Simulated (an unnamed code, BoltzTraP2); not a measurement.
# CsCuBr2 (invented, alpha-NaFeO2 type): band edges, effective masses and transport, part 2 of 4

Wanted: the gap, valleys, effective masses and constant-relaxation-time transport of CsCuBr2 (invented, alpha-NaFeO2 type).

unnamed code; DFT PBE, scalar-relativistic, plane waves, PAW.

So far, gap on the ground-state mesh (eV): step 2 (a first look on a coarse mesh) 1.14; step 3 (relaxing cell and atoms) 1.08.

## 4. Relaxation

Gaps and masses hang on the geometry, which is therefore relaxed at this level first.

Contents of input.yaml:

```yaml
crystal:
  lattice:
    - [2.1557699712, 1.244634548, 7.701227295]
    - [-2.1557699712, 1.244634548, 7.701227295]
    - [0.0, -2.4892685716, 7.7012273798]
  atoms:
    - { symbol: Cs, position: [1.0, 0.0, 0.0] }
    - { symbol: Cu, position: [0.5, 0.5, 0.5] }
    - { symbol: Br, position: [0.2242637619, 0.2242637619, 0.2242637619] }
    - { symbol: Br, position: [0.7757362381, 0.7757362381, 0.7757362381] }
kpoints:
  mp_grid: { grid: [9, 9, 9] }
hamiltonian:
  xc: pbe
scf:
  occupations: { method: gaussian, width: 0.02 }
output:
  forces: true
  stress: true
  eigenvalues: true
  write_density: true
  write_potential: true
  elf: true
  volumetric_format: npy
relax:
  adjacent_minimum: "off"
  f_tol: 0.005
  max_steps: 80
  cell: { stress_tol: 0.05 }
```

On the command line:

```sh
$ dft run input.yaml --threads 2 --pin off --max-ram 5120MiB --backend cpu --events-out ev --progress --plain --runs-dir out
```

Numbers of over 12 decimals in the logs are rounded to 6 here.

Log:

```text
[...]
Crystal: 4 atoms, lattice volume = 123.981 Å³
Basis set: ecut = 420 eV, 2419 PW (Γ), FFT grids on a1−a2, a2, −a2+a3, exchange–correlation on 60×120×60 points (8 copies of the dense FFT grid, shifted against one another)
Bands: 26, of which v1, the nominal top of the filled ones, is band 21 counted from 1 (20 counted from 0)
Symmetry: 12 space group operations
[...]
k-points: 85 of 729
[...]
SCF iter   1: F=—  HF=-17865.494722 eV  |F-HF|=—  |Δ(HF+E_count)|=         —  Δρ=1.84e-3  dr2=9.28e-3  ethr=1.77e-3  ⟨swp⟩=7.5  Hψ=11281  notcnv=0
[...]
SCF iter   8: F=-17865.493024 eV  HF=-17865.493024 eV  |F-HF|=6.42e-9  |Δ(HF+E_count)|=   1.52e-7  Δρ=2.90e-6  dr2=1.08e-8  ethr=2.38e-10  ⟨swp⟩=14.1  Hψ=17460  notcnv=0
SCF 1 converged in 8 iterations: F = -17865.493024 eV  dr2 = 1.08e-8
[...]
relax step   1: F+E_penalty+E_count = -17865.49302356 eV  Δ(F+E_penalty+E_count) = +0.000e0 eV  max|allowed force component| = 1.556e-2 eV/Å  Δτ_max = 0.0000 Å  P = -0.054 GPa  Ω = 123.981 Å³  (8 SCF iters, dr2 threshold 1.00e-7 eV, accepted)
Crystal: 4 atoms, lattice volume = 123.781 Å³
[...]
SCF iter   5: F=-17865.493221 eV  HF=-17865.493221 eV  |F-HF|=1.91e-9  |Δ(HF+E_count)|=   8.41e-8  Δρ=3.53e-6  dr2=3.28e-8  ethr=1.01e-10  ⟨swp⟩=8.0  Hψ=16068  notcnv=0
SCF 2 converged in 5 iterations: F = -17865.493221 eV  dr2 = 3.28e-8
relax step   2: F+E_penalty+E_count = -17865.49322088 eV  Δ(F+E_penalty+E_count) = -1.973e-4 eV  max|allowed force component| = 1.347e-3 eV/Å  Δτ_max = 0.0035 Å  P = -0.012 GPa  Ω = 123.781 Å³  energy of the carried Pulay correction = +2.696e-5 eV  (5 SCF iters, dr2 threshold 4.24e-8 eV, accepted)
[...]
SCF iter   1: F=—  HF=-17865.493195 eV  |F-HF|=—  |Δ(HF+E_count)|=         —  Δρ=4.55e-6  dr2=3.83e-8  ethr=6.68e-7  ⟨swp⟩=3.2  Hψ=17122  notcnv=0
eigensolver tolerance schedule: the retry pair's looser diagonalisation over-reported the residual by 7320.99 of it (diagonalisation noise at an unbounded share of the residual, at the tolerance the schedule requests for it); recorded, not acted on — ethr = c·dr2/N_el stays at c = 1.0e-1
[...]
SCF iter   2: F=—  HF=-17865.493194 eV  |F-HF|=—  |Δ(HF+E_count)|=   8.95e-7  Δρ=4.12e-6  dr2=2.20e-8  ethr=9.13e-11  ⟨swp⟩=4.0  Hψ=6071  notcnv=0
[...]
SCF iter   6: F=-17865.493194 eV  HF=-17865.493194 eV  |F-HF|=1.09e-11  |Δ(HF+E_count)|=  1.20e-10  Δρ=6.36e-8  dr2=6.31e-12  ethr=1.00e-12  ⟨swp⟩=5.0  Hψ=11828  notcnv=0
SCF 3 converged in 6 iterations: F = -17865.493194 eV  dr2 = 6.31e-12
relax step   3: F+E_penalty+E_count = -17865.49319404 eV  Δ(F+E_penalty+E_count) = +2.684e-5 eV  max|allowed force component| = 1.382e-3 eV/Å  Δτ_max = 0.0000 Å  P = -0.012 GPa  Ω = 123.781 Å³  stress off target by 4.70e-2 GPa  SCF on the basis re-selected at this cell (its energy is not comparable with the rows above)  (6 SCF iters)
[...]
SCF converged after 6 iterations
Free energy (F): -17865.493194 eV
[...]
Internal energy: -17865.493194 eV  (E = F + TS)
E sigma→0 (E₀):  -17865.493194 eV
Fermi energy:    6.414440 eV
[...]
--- Forces (eV/Å), atoms counted from 1 ---
  atom   1  Cs     0.00000000     0.00000000     0.00000000
  atom   2  Cu    -0.00000000     0.00000000    -0.00000000
  atom   3  Br     0.00000000    -0.00000000    -0.00138205
  atom   4  Br     0.00000000     0.00000000     0.00138205
  max |Σ_I F_I| component: 4.34e-19 eV/Å
--- Stress (GPa, compression-positive) ---
        0.006182       0.000000       0.000000
        0.000000       0.006182      -0.000000
        0.000000      -0.000000      -0.046961
  P = ⅓ Tr σ = -0.0115 GPa (-0.115 kbar)
--- Band table (eV; the first three rows and the last of 85) ---
  k-point 0: bands = [... 17 lower, 5.1199, 5.2024, 5.8226, 5.8226, 6.9594, 8.8444, 9.5867, 10.5325, ... 1 higher]
  k-point 1: bands = [... 17 lower, 5.1578, 5.2404, 5.7617, 5.8069, 7.3876, 9.0140, 9.6440, 10.5403, ... 1 higher]
  k-point 2: bands = [... 17 lower, 5.2164, 5.2686, 5.6239, 5.7881, 8.1605, 9.0788, 9.7183, 10.8675, ... 1 higher]
  k-point 84: bands = [... 17 lower, 5.1572, 5.2423, 5.7447, 5.8306, 8.0571, 8.5352, 9.4803, 10.2723, ... 1 higher]
--- Relaxed structure (2 steps of the walk, 2 accepted, 1 SCFs on fresh bases) ---
[...]
cell:  # Å, volume = 123.7815 Å³
    - [2.155947, 1.244737, 7.687562]
    - [-2.155947, 1.244737, 7.687562]
    - [0, -2.489473, 7.687562]
  atoms:
    - { symbol: Cs, position: [1.0, -5.551115123125783e-17, 0.0] }
    - { symbol: Cu, position: [0.5, 0.5, 0.5] }
    - { symbol: Br, position: [0.224414, 0.224414, 0.224414] }
    - { symbol: Br, position: [0.775586, 0.775586, 0.775586] }
```

Run time: 20 s. Hardware: 2 threads of Intel Xeon Platinum 8488C (Sapphire Rapids), shared host; peak memory 0.64 GiB; 38 s of CPU time.

Relaxation path:

| step | energy less that of the first step (eV) | largest force component (eV/Å) | pressure (GPa) | volume (Å³) |
| --- | --- | --- | --- | --- |
| 1 | 0.0000 | 0.0156 | -0.05 | 123.98 |
| 2 | -0.0002 | 0.0013 | -0.01 | 123.78 |
| 3* | -0.0002 | 0.0014 | -0.01 | 123.78 |

Relaxation steps marked * repeat the geometry before them on a plane-wave basis chosen anew for their cell, so energy and pressure can jump there.

The run keeps the 12 symmetry operations that it works with, so distortions that break them were not tested.

| conventional cell, symmetrised | before | after | change |
| --- | --- | --- | --- |
| a (Å) | 4.312 | 4.312 | +0.0 % |
| b (Å) | 4.312 | 4.312 | +0.0 % |
| c (Å) | 23.104 | 23.063 | -0.2 % |
| volume (Å³/atom) | 31.00 | 30.95 | -0.2 % |

Final coordinates:

```xyz
4
Lattice="2.1559 1.2447 7.6876 -2.1559 1.2447 7.6876 0.0000 -2.4895 7.6876" Properties=species:S:1:pos:R:3 pbc="T T T"
Cs    2.1559    1.2447    7.6876
Cu    0.0000    0.0000   11.5313
Br    0.0000    0.0000    5.1756
Br    0.0000    0.0000   17.8871
```

This step gave:

| Quantity | Value |
| --- | --- |
| free energy | -17865.4932 eV |
| pressure | -0.01153 GPa |
| energy per atom | -4466.3733 eV |
| volume per atom | 30.95 Å³ |
| VBM k | 0.4444, 0.4444, 0.4444 |
| gap on the ground-state mesh | 1.090 eV |
| direct gap on the ground-state mesh | 1.137 eV |

Valence density in the ac plane of the conventional cell at fractional y = 0.000, with atoms of Cs and Cu and Br within 0.2 Å of it. It is the smooth field of the valence electrons, not physical close to the nuclei.

Ten steps, logarithmic in the rise over the least value, from '_' (0 e/Å³) to '@' (25 e/Å³), each cell a mean:
```
::----::..__________..::----
..________________________..
__________........__________
____________....____________
----::..____________..::::--
::----::..__________..::--::
::::..________________....::
__________........__________
____________......__________
____________________________
__________........__________
@@##==..______________::++@@
%%**--..______________::==##
__________........__________
____________________________
__________........__________
____________......__________
::::....______________..::::
::----::..__________..----::
::::::..____________....::::
____________......__________
__________........__________
......__________________....
::----::..__________..----::
```
Columns run along a (4.3 Å), rows up along c (23.1 Å), edges of the conventional cell, whose origin can differ from the input's. Atoms in or near the plane, at fractional coordinates: Cs at (0.00, 0.00), Cu at (0.00, 0.50), Br at (0.00, 0.22), Br at (0.00, 0.78).

ELF in the ac plane of the conventional cell at fractional y = 0.000, with atoms of Cs and Cu and Br within 0.2 Å of it. It is the smooth field of the valence electrons, not physical close to the nuclei.

Ten even steps from '0' (0.00) to '9' (0.84), each cell a mean:
```
68985200037997
44211345421234
00024677753100
22111222211112
78863100125788
25997300158973
98742111113688
11013678752001
00013455542000
00011233321000
11124678753111
63211223211125
43111344321123
00124677753100
00001122211000
00014677653100
22112577642112
99863100024789
14997300158972
88752110113688
11011233321001
00024678753100
65421234311356
46996200148985
```
Columns run along a (4.3 Å), rows up along c (23.1 Å), edges of the conventional cell, whose origin can differ from the input's. Atoms in or near the plane, at fractional coordinates: Cs at (0.00, 0.00), Cu at (0.00, 0.50), Br at (0.00, 0.22), Br at (0.00, 0.78).

Electrostatic potential energy in the ac plane of the conventional cell at fractional y = 0.000, with atoms of Cs and Cu and Br within 0.2 Å of it. With pseudopotentials it is smooth inside the atoms' cores, unlike the true potential.

Ten even steps from '_' (-45 eV) to '@' (10 eV), each cell a mean:
```
++++++##%%@@@@@@@@@@%%**++++
%%@@@@@@@@@@@@@@@@@@@@@@@@%%
@@@@@@@@@@@@@@@@@@@@@@@@@@@@
@@@@@@@@@@@@@@@@@@@@@@@@@@@@
==++##@@@@@@@@@@@@@@@@%%**==
____--%%@@@@@@@@@@@@@@**..__
##%%@@@@@@@@@@@@@@@@@@@@@@%%
@@@@@@@@@@%%%%%%%%%%@@@@@@@@
@@@@@@@@@@%%%%%%%%@@@@@@@@@@
@@@@@@@@@@@@@@@@@@@@@@@@@@@@
@@@@@@@@@@@@@@@@@@@@@@@@@@@@
..::**%%@@@@@@@@@@@@@@##==..
--==**@@@@@@@@@@@@@@@@%%++--
@@@@@@@@@@@@@@@@@@@@@@@@@@@@
@@@@@@@@@@@@@@@@@@@@@@@@@@@@
@@@@@@@@@@%%%%%%%%%%@@@@@@@@
@@@@@@@@@@%%%%%%%%@@@@@@@@@@
**##%%@@@@@@@@@@@@@@@@@@%%**
____::%%@@@@@@@@@@@@@@**____
++**%%@@@@@@@@@@@@@@@@@@##**
@@@@@@@@@@@@@@@@@@@@@@@@@@@@
@@@@@@@@@@@@@@@@@@@@@@@@@@@@
%%%%%%@@@@@@@@@@@@@@@@@@%%%%
====++**%%@@@@@@@@@@##++====
```
Columns run along a (4.3 Å; values clipped at the 3rd and 97th percentile), rows up along c (23.1 Å), edges of the conventional cell, whose origin can differ from the input's. Atoms in or near the plane, at fractional coordinates: Cs at (0.00, 0.00), Cu at (0.00, 0.50), Br at (0.00, 0.22), Br at (0.00, 0.78).

## 5. Tighter thresholds

The runs that follow take small differences, which need a base closer to rest than an ordinary relaxation gives.

Contents of input.yaml:

```yaml
crystal:
  lattice:
    - [2.1559474327, 1.2447370052, 7.6875617235]
    - [-2.1559474327, 1.2447370052, 7.6875617235]
    - [0.0, -2.4894734867, 7.6875618083]
  atoms:
    - { symbol: Cs, position: [1.0, 0.0, 0.0] }
    - { symbol: Cu, position: [0.5, 0.5, 0.5] }
    - { symbol: Br, position: [0.2244139425, 0.2244139425, 0.2244139425] }
    - { symbol: Br, position: [0.7755860575, 0.7755860575, 0.7755860575] }
kpoints:
  mp_grid: { grid: [9, 9, 9] }
hamiltonian:
  xc: pbe
scf:
  occupations: { method: fixed }
output:
  forces: true
  stress: true
  eigenvalues: true
relax:
  adjacent_minimum: "off"
  f_tol: 0.001
  max_steps: 60
  cell: { stress_tol: 0.01 }
```

Log:

```text
[...]
Crystal: 4 atoms, lattice volume = 123.781 Å³
Basis set: ecut = 420 eV, 2419 PW (Γ), FFT grids on a1−a3, a2−a3, a3, exchange–correlation on 60×60×120 points (8 copies of the dense FFT grid, shifted against one another)
Bands: 26, of which v1, the nominal top of the filled ones, is band 21 counted from 1 (20 counted from 0)
Symmetry: 12 space group operations
[...]
--- Relaxed structure (4 steps of the walk, 4 accepted, 1 SCFs on fresh bases) ---
[...]
cell:  # Å, volume = 123.7411 Å³
    - [2.157261, 1.245495, 7.675701]
    - [-2.157261, 1.245495, 7.675701]
    - [0, -2.490990, 7.675701]
  atoms:
    - { symbol: Cs, position: [1.0, 0.0, 0.0] }
    - { symbol: Cu, position: [0.5, 0.5, 0.5] }
    - { symbol: Br, position: [0.224387, 0.224387, 0.224387] }
    - { symbol: Br, position: [0.775613, 0.775613, 0.775613] }
[key lines of the parts left out:]
SCF converged after 6 iterations
Free energy (F): -17865.493223 eV
Fermi energy:    5.868226 eV
P = ⅓ Tr σ = 0.0047 GPa (0.047 kbar)
```

Elapsed: 27 s, on 2 threads; peak memory 0.63 GiB; 53 s of CPU time.

The steps of the relaxation:

| step | energy less that of the first step (eV) | largest force component (eV/Å) | pressure (GPa) | volume (Å³) |
| --- | --- | --- | --- | --- |
| 1 | 0.0000 | 0.0014 | -0.01 | 123.78 |
| 2 | 0.0000 | 0.0023 | 0.00 | 123.74 |
| 3 | 0.0000 | 0.0009 | 0.01 | 123.71 |
| 4 | 0.0000 | 0.0004 | 0.00 | 123.74 |
| 5* | 0.0000 | 0.0005 | 0.00 | 123.74 |

Relaxation steps marked * repeat the geometry before them on a plane-wave basis chosen anew for their cell, so energy and pressure can jump there.

The run keeps the 12 symmetry operations that it works with, so distortions that break them were not tested.

| conventional cell, symmetrised | before | after | change |
| --- | --- | --- | --- |
| a (Å) | 4.312 | 4.315 | +0.1 % |
| b (Å) | 4.312 | 4.315 | +0.1 % |
| c (Å) | 23.063 | 23.027 | -0.2 % |
| volume (Å³/atom) | 30.95 | 30.94 | -0.0 % |

The relaxed structure:

```cif
data_structure
_symmetry_space_group_name_H-M 'P 1'
_symmetry_Int_Tables_number 1
_cell_length_a 8.0698
_cell_length_b 8.0698
_cell_length_c 8.0698
_cell_angle_alpha 31.010
_cell_angle_beta 31.010
_cell_angle_gamma 31.010
_cell_volume 123.74
loop_
_atom_site_label
_atom_site_type_symbol
_atom_site_fract_x
_atom_site_fract_y
_atom_site_fract_z
_atom_site_occupancy
Cs1 Cs 0.00000 0.00000 0.00000 1
Cu2 Cu 0.50000 0.50000 0.50000 1
Br3 Br 0.22439 0.22439 0.22439 1
Br4 Br 0.77561 0.77561 0.77561 1
```

This step gave:

```
pressure                            : 0.004736 GPa
volume per atom                     : 30.94 Å³
gap on the ground-state mesh        : 1.093 eV
direct gap on the ground-state mesh : 1.140 eV
```

The cell shrank by 0.0 % in volume.

## 6. Bands over the whole zone

A mesh of 18×18×18 points at fixed density shows where the extrema lie and feeds the interpolation.

Contents of input.yaml:

```yaml
crystal:
  lattice:
    - [2.1572609545, 1.2454953671, 7.675701001]
    - [-2.1572609545, 1.2454953671, 7.675701001]
    - [0.0, -2.4909902113, 7.6757010859]
  atoms:
    - { symbol: Cs, position: [1.0, 0.0, 0.0] }
    - { symbol: Cu, position: [0.5, 0.5, 0.5] }
    - { symbol: Br, position: [0.2243872453, 0.2243872453, 0.2243872453] }
    - { symbol: Br, position: [0.7756127547, 0.7756127547, 0.7756127547] }
kpoints:
  mp_grid: { grid: [9, 9, 9] }
  band_path:
    path:
      - [[0.0, 0.0, 0.0], [0.5, 0.5, 0.5], [0.81578012, 0.18421988, 0.5]]
      - [[0.5, -0.18421988, 0.18421988], [0.5, 0.0, 0.0], [0.0, 0.0, 0.0], [0.34210994, -0.34210994, 0.0]]
      - [[0.65789006, 0.0, 0.34210994], [0.5, 0.0, 0.5], [0.0, 0.0, 0.0]]
    npoints: 8
hamiltonian:
  xc: pbe
scf:
  occupations: { method: gaussian, width: 0.01 }
  n_extra_bands: 10
output:
  eigenvalues: true
  boltztrap: { nscf_kmesh: [18, 18, 18] }
checkpoint:
  read: start.run
  write: ck
  compress: false
  write_wavefunctions: false
  write_every: 100000
```

Log:

```text
Warning: checkpoint.read: basis.xc_grid differs: saved 2, current 1 (points along each axis for each point of the dense box; where the key is left out runs that use forces, runs that use the stress, dielectric runs by a finite field, finite-displacement phonons, runs of phonons.displacement_patterns under a GGA or a meta-GGA, phonons by method: dfpt, dielectric runs by the response, runs on support functions, runs on [...]
[...]
Crystal: 4 atoms, lattice volume = 123.741 Å³
Basis set: ecut = 420 eV, 2413 PW (Γ), FFT grids on a1−a3, a2−a3, a3
Bands: 31, of which v1, the nominal top of the filled ones, is band 21 counted from 1 (20 counted from 0)
Symmetry: 12 space group operations
[...]
k-points: 85 of 729
[...]
SCF iter   3: F=-17865.493325 eV  HF=-17865.493325 eV  |F-HF|=5.46e-11  |Δ(HF+E_count)|=  5.09e-11  Δρ=4.91e-7  dr2=2.46e-10  ethr=1.19e-12  ⟨swp⟩=1.1  Hψ=6230  notcnv=0
SCF 1 converged in 3 iterations: F = -17865.493325 eV  dr2 = 2.46e-10
[...]
NSCF: frozen V_eff on 59 k-points
[...]
SCF converged after 3 iterations
Free energy (F): -17865.493325 eV
[...]
Internal energy: -17865.493325 eV  (E = F + TS)
E sigma→0 (E₀):  -17865.493325 eV
Fermi energy:    6.414954 eV
[...]
--- Band table (eV; the first three rows and the last of 85) ---
  k-point 0: bands = [... 17 lower, 5.1179, 5.2007, 5.8216, 5.8216, 6.9616, 8.8553, 9.5862, 10.5387, ... 6 higher]
  k-point 1: bands = [... 17 lower, 5.1558, 5.2386, 5.7609, 5.8060, 7.3894, 9.0237, 9.6430, 10.5473, ... 6 higher]
  k-point 2: bands = [... 17 lower, 5.2143, 5.2665, 5.6227, 5.7872, 8.1613, 9.0855, 9.7211, 10.8711, ... 6 higher]
  k-point 84: bands = [... 17 lower, 5.1553, 5.2404, 5.7441, 5.8297, 8.0545, 8.5465, 9.4791, 10.2810, ... 6 higher]
```

Run time: 29 s. Hardware: 2 threads; peak memory 1.2 GiB; 58 s of CPU time.

Numbers from this step:

```yaml
free_energy: -17865.4933 eV
```

Electronic bands along the path, in eV, zero at the Fermi level of the run; v1 is the highest filled band, c1 the lowest empty one:

| point | v4 | v3 | v2 | v1 | c1 | c2 | c3 | c4 |
| --- | --- | --- | --- | --- | --- | --- | --- | --- |
| Γ | -1.30 | -1.21 | -0.59 | -0.59 | 0.55 | 2.44 | 3.17 | 4.12 |
| halfway | -1.30 | -1.21 | -0.57 | -0.57 | 0.96 | 2.25 | 3.00 | 4.17 |
| T | -1.29 | -1.21 | -0.55 | -0.55 | 1.56 | 1.94 | 2.75 | 4.23 |
| halfway | -1.19 | -1.17 | -0.82 | -0.65 | 2.15 | 2.78 | 3.11 | 4.01 |
| H2 | -1.16 | -1.14 | -0.79 | -0.74 | 2.75 | 3.44 | 3.74 | 4.76 |
| jump to H0 | -1.16 | -1.14 | -0.79 | -0.74 | 2.75 | 3.44 | 3.74 | 4.76 |
| halfway | -1.18 | -1.17 | -0.77 | -0.75 | 2.58 | 2.71 | 4.15 | 4.42 |
| L | -1.22 | -1.19 | -0.74 | -0.59 | 2.07 | 2.47 | 3.45 | 5.15 |
| halfway | -1.19 | -1.15 | -0.82 | -0.63 | 1.89 | 2.59 | 3.41 | 4.46 |
| Γ | -1.30 | -1.21 | -0.59 | -0.59 | 0.55 | 2.44 | 3.17 | 4.12 |
| halfway | -1.18 | -1.17 | -0.80 | -0.74 | 2.20 | 2.96 | 3.22 | 4.40 |
| S0 | -1.15 | -1.15 | -0.80 | -0.74 | 2.74 | 3.51 | 3.73 | 4.83 |
| jump to S2 | -1.15 | -1.15 | -0.80 | -0.74 | 2.74 | 3.51 | 3.73 | 4.83 |
| halfway | -1.19 | -1.18 | -0.81 | -0.67 | 2.38 | 2.48 | 4.14 | 4.75 |
| F | -1.23 | -1.19 | -0.83 | -0.65 | 1.95 | 2.05 | 3.98 | 4.98 |
| halfway | -1.19 | -1.15 | -0.76 | -0.61 | 2.08 | 2.70 | 3.07 | 4.24 |
| Γ | -1.30 | -1.21 | -0.59 | -0.59 | 0.55 | 2.44 | 3.17 | 4.12 |

On this path the gap is indirect, 1.09 eV, with the valence top at T and the conduction bottom at Γ. The least direct gap is 1.14 eV.

(Continued in part 3 of 4.)

[Launcher and loader lines and one remark on files are left out of these logs.]

[Logs are printed without paths, hosts, clocks, repeated set-up lines and the standing remarks that a program may print on its own settings, such as how far it seeks lower states.]

[Hosts, paths, dates, database ids (printed as entryN), source tags and the programs' standing remarks are cut or masked in the printed files.]
